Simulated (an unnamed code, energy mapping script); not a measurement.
# Spin model of KCrBr3 in a distorted perovskite structure from collinear orders (octahedra turned by 12°)

Wanted: the magnetic order of KCrBr3 in a distorted perovskite structure, its couplings and an estimate of its ordering temperature, by PBEsol+U (3.32 eV).

Main program and level: unnamed code; PBEsol with U = 3.32 eV on Cr d, ortho-atomic projectors; plane waves, U on orthogonalised atomic orbitals unless named otherwise, collinear spin, no spin–orbit coupling.

Most raw output is cut from this account.

**1. The starting structure**

Symmetry: P4/mbm, No. 127, tetragonal system. The conventional cell has a = 7.231 Å, b = 7.231 Å, c = 5.227 Å, α = 90.00°, β = 90.00°, γ = 90.00°. K has 12 Br at 3.30 to 4.05 Å nearest. Nearest to Cr lie 6 Br at 2.61 Å. Br has 2 Cr at 2.61 Å and 4 K at 3.62 Å nearest. Br has 2 Cr at 2.61 Å and 4 K at 3.30 to 4.05 Å nearest. perovskite prototype, lattice guessed from radii. Farther neighbours and most contacts between anions are not listed.

Coordinates:

```cif
data_structure
_symmetry_space_group_name_H-M 'P 1'
_symmetry_Int_Tables_number 1
_cell_length_a 7.2307
_cell_length_b 7.2307
_cell_length_c 5.2271
_cell_angle_alpha 90.000
_cell_angle_beta 90.000
_cell_angle_gamma 90.000
_cell_volume 273.29
loop_
_atom_site_label
_atom_site_type_symbol
_atom_site_fract_x
_atom_site_fract_y
_atom_site_fract_z
_atom_site_occupancy
K1 K 0.00000 0.50000 0.50000 1
K2 K 0.50000 0.00000 0.50000 1
Cr3 Cr 0.00000 0.00000 0.00000 1
Cr4 Cr 0.50000 0.50000 0.00000 1
Br5 Br 0.00000 0.00000 0.50000 1
Br6 Br 0.50000 0.50000 0.50000 1
Br7 Br 0.30314 0.19686 0.00000 1
Br8 Br 0.69686 0.80314 0.00000 1
Br9 Br 0.19686 0.69686 0.00000 1
Br10 Br 0.80314 0.30314 0.00000 1
```

This cell was built for the study (perovskite prototype, lattice guessed from radii), not taken from an experiment; the compound need not form in this structure.

The parent cell was relaxed beforehand in the unnamed code under PBEsol with U = 3.15 eV on Cr d, ortho-atomic projectors, from parallel moments.

This cell differs from the relaxed one by: octahedra turned by 12°. The bonds from the magnetic cation to the anions keep their length, so the cell shrinks in the plane.

A Hubbard U penalises fractional filling of the shell. It raises the cost of virtual hops to the neighbours, so couplings that rest on such hops usually weaken.

**2. One set of occupation matrices for all orders**

A corrected shell can settle in several orbital fillings. One parallel run, with an occupation width a fifth wider than the orders use, therefore is to supply the occupation matrices. All orders start from them.

The input, input.yaml:

```yaml
crystal:
  lattice:
    - [5.1128638032, 5.1128638032, 0.0]
    - [-5.1128638032, 5.1128638032, 0.0]
    - [0.0, 0.0, 5.227088222]
  atoms:
    - { symbol: K, position: [0.0, 0.5, 0.5] }
    - { symbol: K, position: [0.5, 0.0, 0.5] }
    - { symbol: Cr, position: [0.0, 0.0, 0.0], spin: 3.0 }
    - { symbol: Cr, position: [0.5, 0.5, 0.0], spin: 3.0 }
    - { symbol: Br, position: [0.0, 0.0, 0.5] }
    - { symbol: Br, position: [0.5, 0.5, 0.5] }
    - { symbol: Br, position: [0.30313914, 0.19686086, 0.0] }
    - { symbol: Br, position: [0.69686086, 0.80313914, 0.0] }
    - { symbol: Br, position: [0.19686086, 0.69686086, 0.0] }
    - { symbol: Br, position: [0.80313914, 0.30313914, 0.0] }
magnetization:
  spin_polarized: true
kpoints:
  mp_grid: { grid: [5, 5, 7] }
hamiltonian:
  xc: pbesol
  hubbard:
    sites: [{ species: Cr, l: d, u_eff: 3.32 }]
    projectors: ortho-atomic
scf:
  occupations: { method: fermi_dirac, width: 0.06 }
output:
  eigenvalues: true
```

Started as:

```sh
> dft run input.yaml --threads 4 --pin off --max-ram 8192MiB --backend cpu --events-out ev --progress --plain --runs-dir out
```

Wall time 95 s (4 threads of Arm Neoverse V1, shared host); peak memory 2.7 GiB; 6.2 min of CPU time.

Read from the output:

```
final state                       : ferromagnetic
electrons in the corrected shells : 4.757, 4.757 e
largest moment                    : 3.703 μB
```

**3. Order 1: parallel, cell A of 10 atoms**

The parallel order is the zero of energy for this cell and mesh.

This run holds the same structure in another cell (a 7.231 → 5.227 Å, c 5.227 → 7.231 Å).

The input, input.yaml:

```yaml
crystal:
  lattice:
    - [0.0, 0.0, 5.227088222]
    - [5.1128638032, 5.1128638032, 0.0]
    - [-5.1128638032, 5.1128638032, 0.0]
  atoms:
    - { symbol: K, position: [0.5, 0.0, 0.5] }
    - { symbol: K, position: [0.5, 0.5, 0.0] }
    - { symbol: Cr, position: [0.0, 0.0, 0.0], spin: 3.0 }
    - { symbol: Cr, position: [0.0, 0.5, 0.5], spin: 3.0 }
    - { symbol: Br, position: [0.5, 0.0, 0.0] }
    - { symbol: Br, position: [0.5, 0.5, 0.5] }
    - { symbol: Br, position: [0.0, 0.30313914, 0.19686086] }
    - { symbol: Br, position: [0.0, 0.69686086, 0.80313914] }
    - { symbol: Br, position: [0.0, 0.19686086, 0.69686086] }
    - { symbol: Br, position: [0.0, 0.80313914, 0.30313914] }
magnetization:
  spin_polarized: true
kpoints:
  mp_grid: { grid: [7, 5, 5] }
hamiltonian:
  xc: pbesol
  hubbard:
    sites:
      - { species: Cr, l: d, u_eff: 3.32 }
      - { site: 2, l: d, u_eff: 3.32, starting_ns: [{ spin: up, occupation_matrix: cr3_major }, { spin: down, occupation_matrix: cr3_minor }] }
      - { site: 3, l: d, u_eff: 3.32, starting_ns: [{ spin: up, occupation_matrix: cr4_major }, { spin: down, occupation_matrix: cr4_minor }] }
    projectors: ortho-atomic
    occupation_matrices:
      cr3_major:
        matrix:
          - [0.715, 0.0, 0.0, 0.0, 0.0]
          - [0.0, 0.994, 0.0, 0.0, 0.0]
          - [0.0, 0.0, 0.994, 0.0, 0.0]
          - [0.0, 0.0, 0.0, 0.766, 0.109]
          - [0.0, 0.0, 0.0, 0.109, 0.941]
      cr3_minor:
        matrix:
          - [0.116, 0.0, 0.0, 0.0, 0.0]
          - [0.0, 0.038, 0.0, 0.0, 0.0]
          - [0.0, 0.0, 0.038, 0.0, 0.0]
          - [0.0, 0.0, 0.0, 0.107, -0.027]
          - [0.0, 0.0, 0.0, -0.027, 0.047]
      cr4_major:
        matrix:
          - [0.715, 0.0, 0.0, 0.0, 0.0]
          - [0.0, 0.994, 0.0, 0.0, 0.0]
          - [0.0, 0.0, 0.994, 0.0, 0.0]
          - [0.0, 0.0, 0.0, 0.766, -0.109]
          - [0.0, 0.0, 0.0, -0.109, 0.941]
      cr4_minor:
        matrix:
          - [0.116, 0.0, 0.0, 0.0, 0.0]
          - [0.0, 0.038, 0.0, 0.0, 0.0]
          - [0.0, 0.0, 0.038, 0.0, 0.0]
          - [0.0, 0.0, 0.0, 0.107, 0.027]
          - [0.0, 0.0, 0.0, 0.027, 0.047]
scf:
  occupations: { method: fermi_dirac, width: 0.05 }
output:
  eigenvalues: true
```

Wall time 19 s (4 threads); peak memory 1.2 GiB; 73 s of CPU time.

Spin moment in the sphere by atom:

```
atom  spin moment in the sphere (μB)
  K1                            0.00
  K2                            0.00
 Cr3                            3.70
 Cr4                            3.70
 Br5                           -0.05
 Br6                           -0.05
 Br7                           -0.06
 Br8                           -0.06
 Br9                           -0.06
Br10                           -0.06
```

The run ends ferromagnetic.

**4. Order 2: compensated +−, cell A of 10 atoms**

This order reverses 4 of the 4 neighbours at 5.11 Å, counted for an average magnetic atom.

Changes to input.yaml since step 3:

```diff
@@ -9,3 +9,3 @@
     - { symbol: Cr, position: [0.0, 0.0, 0.0], spin: 3.0 }
-    - { symbol: Cr, position: [0.0, 0.5, 0.5], spin: 3.0 }
+    - { symbol: Cr, position: [0.0, 0.5, 0.5], spin: -3.0 }
     - { symbol: Br, position: [0.5, 0.0, 0.0] }
@@ -26,3 +26,3 @@
       - { site: 2, l: d, u_eff: 3.32, starting_ns: [{ spin: up, occupation_matrix: cr3_major }, { spin: down, occupation_matrix: cr3_minor }] }
-      - { site: 3, l: d, u_eff: 3.32, starting_ns: [{ spin: up, occupation_matrix: cr4_major }, { spin: down, occupation_matrix: cr4_minor }] }
+      - { site: 3, l: d, u_eff: 3.32, starting_ns: [{ spin: up, occupation_matrix: cr4_minor }, { spin: down, occupation_matrix: cr4_major }] }
     projectors: ortho-atomic
```

Wall time 2.9 min (4 threads); peak memory 2.3 GiB.

Spin moment in the sphere by atom:

```
atom  spin moment in the sphere (μB)
  K1                            0.00
  K2                            0.00
 Cr3                            3.77
 Cr4                           -3.45
 Br5                           -0.04
 Br6                            0.02
 Br7                            0.03
 Br8                            0.03
 Br9                            0.03
Br10                            0.03
```

The run ends ferrimagnetic, 212.86 meV a magnetic atom above the parallel order of its cell, a difference that unlike orbital or electronic states can set, not exchange alone (energies taken at zero occupation width, not the printed F).

**5. Mapping onto a Heisenberg model**

Each energy difference is a sum of couplings weighted by the pairs that the order reverses. A few near shells are fitted to the differences by least squares. Energies are those extrapolated to zero occupation width, not the free energies F.

Energies from the parallel order of the same cell:

```
         order  atoms  energy (meV a magnetic atom)  moments (μB)  moments kept as typed  opposed neighbours at 5.11 Å
      parallel     10                          0.00          3.70                    yes                             0
compensated +−     10                        212.86  3.45 to 3.77                    yes                             4
```

The Heisenberg fit (each pair counts twice, positive J is ferromagnetic):

```
 pair  distance (Å)  neighbours  J (meV)
Cr–Cr          5.11           4     26.6
```

**6. What came out**

| Quantity | Value |
| --- | --- |
| couplings | not to be trusted |

Between the runs the occupations of the corrected shell change by more than 0.2 electrons in one orbital, or the parallel runs differ in their moments. Whether a run was caught in another orbital state or the shell answers to the reversal itself, the energy differences hold more than the exchange of fixed moments, so a Heisenberg reading is in doubt. The cell was built from a prototype and relaxed before the change was imposed without further relaxation; a distortion that needs a larger cell, or another structure that the compound may prefer, is not captured.

[Logs and program files are shortened in this print: banners, set-up blocks, solver, clock and traceback lines can be left out without a mark of their own.]

[Logs are printed without paths, hosts, clocks, repeated set-up lines and the standing remarks that a program may print on its own settings, such as how far it seeks lower states.]

[Hosts, paths, dates, database ids (printed as entryN), source tags and the programs' standing remarks are cut or masked in the printed files.]

[Where a cell is said to come from a database of computed structures, the database is the Materials Project.]
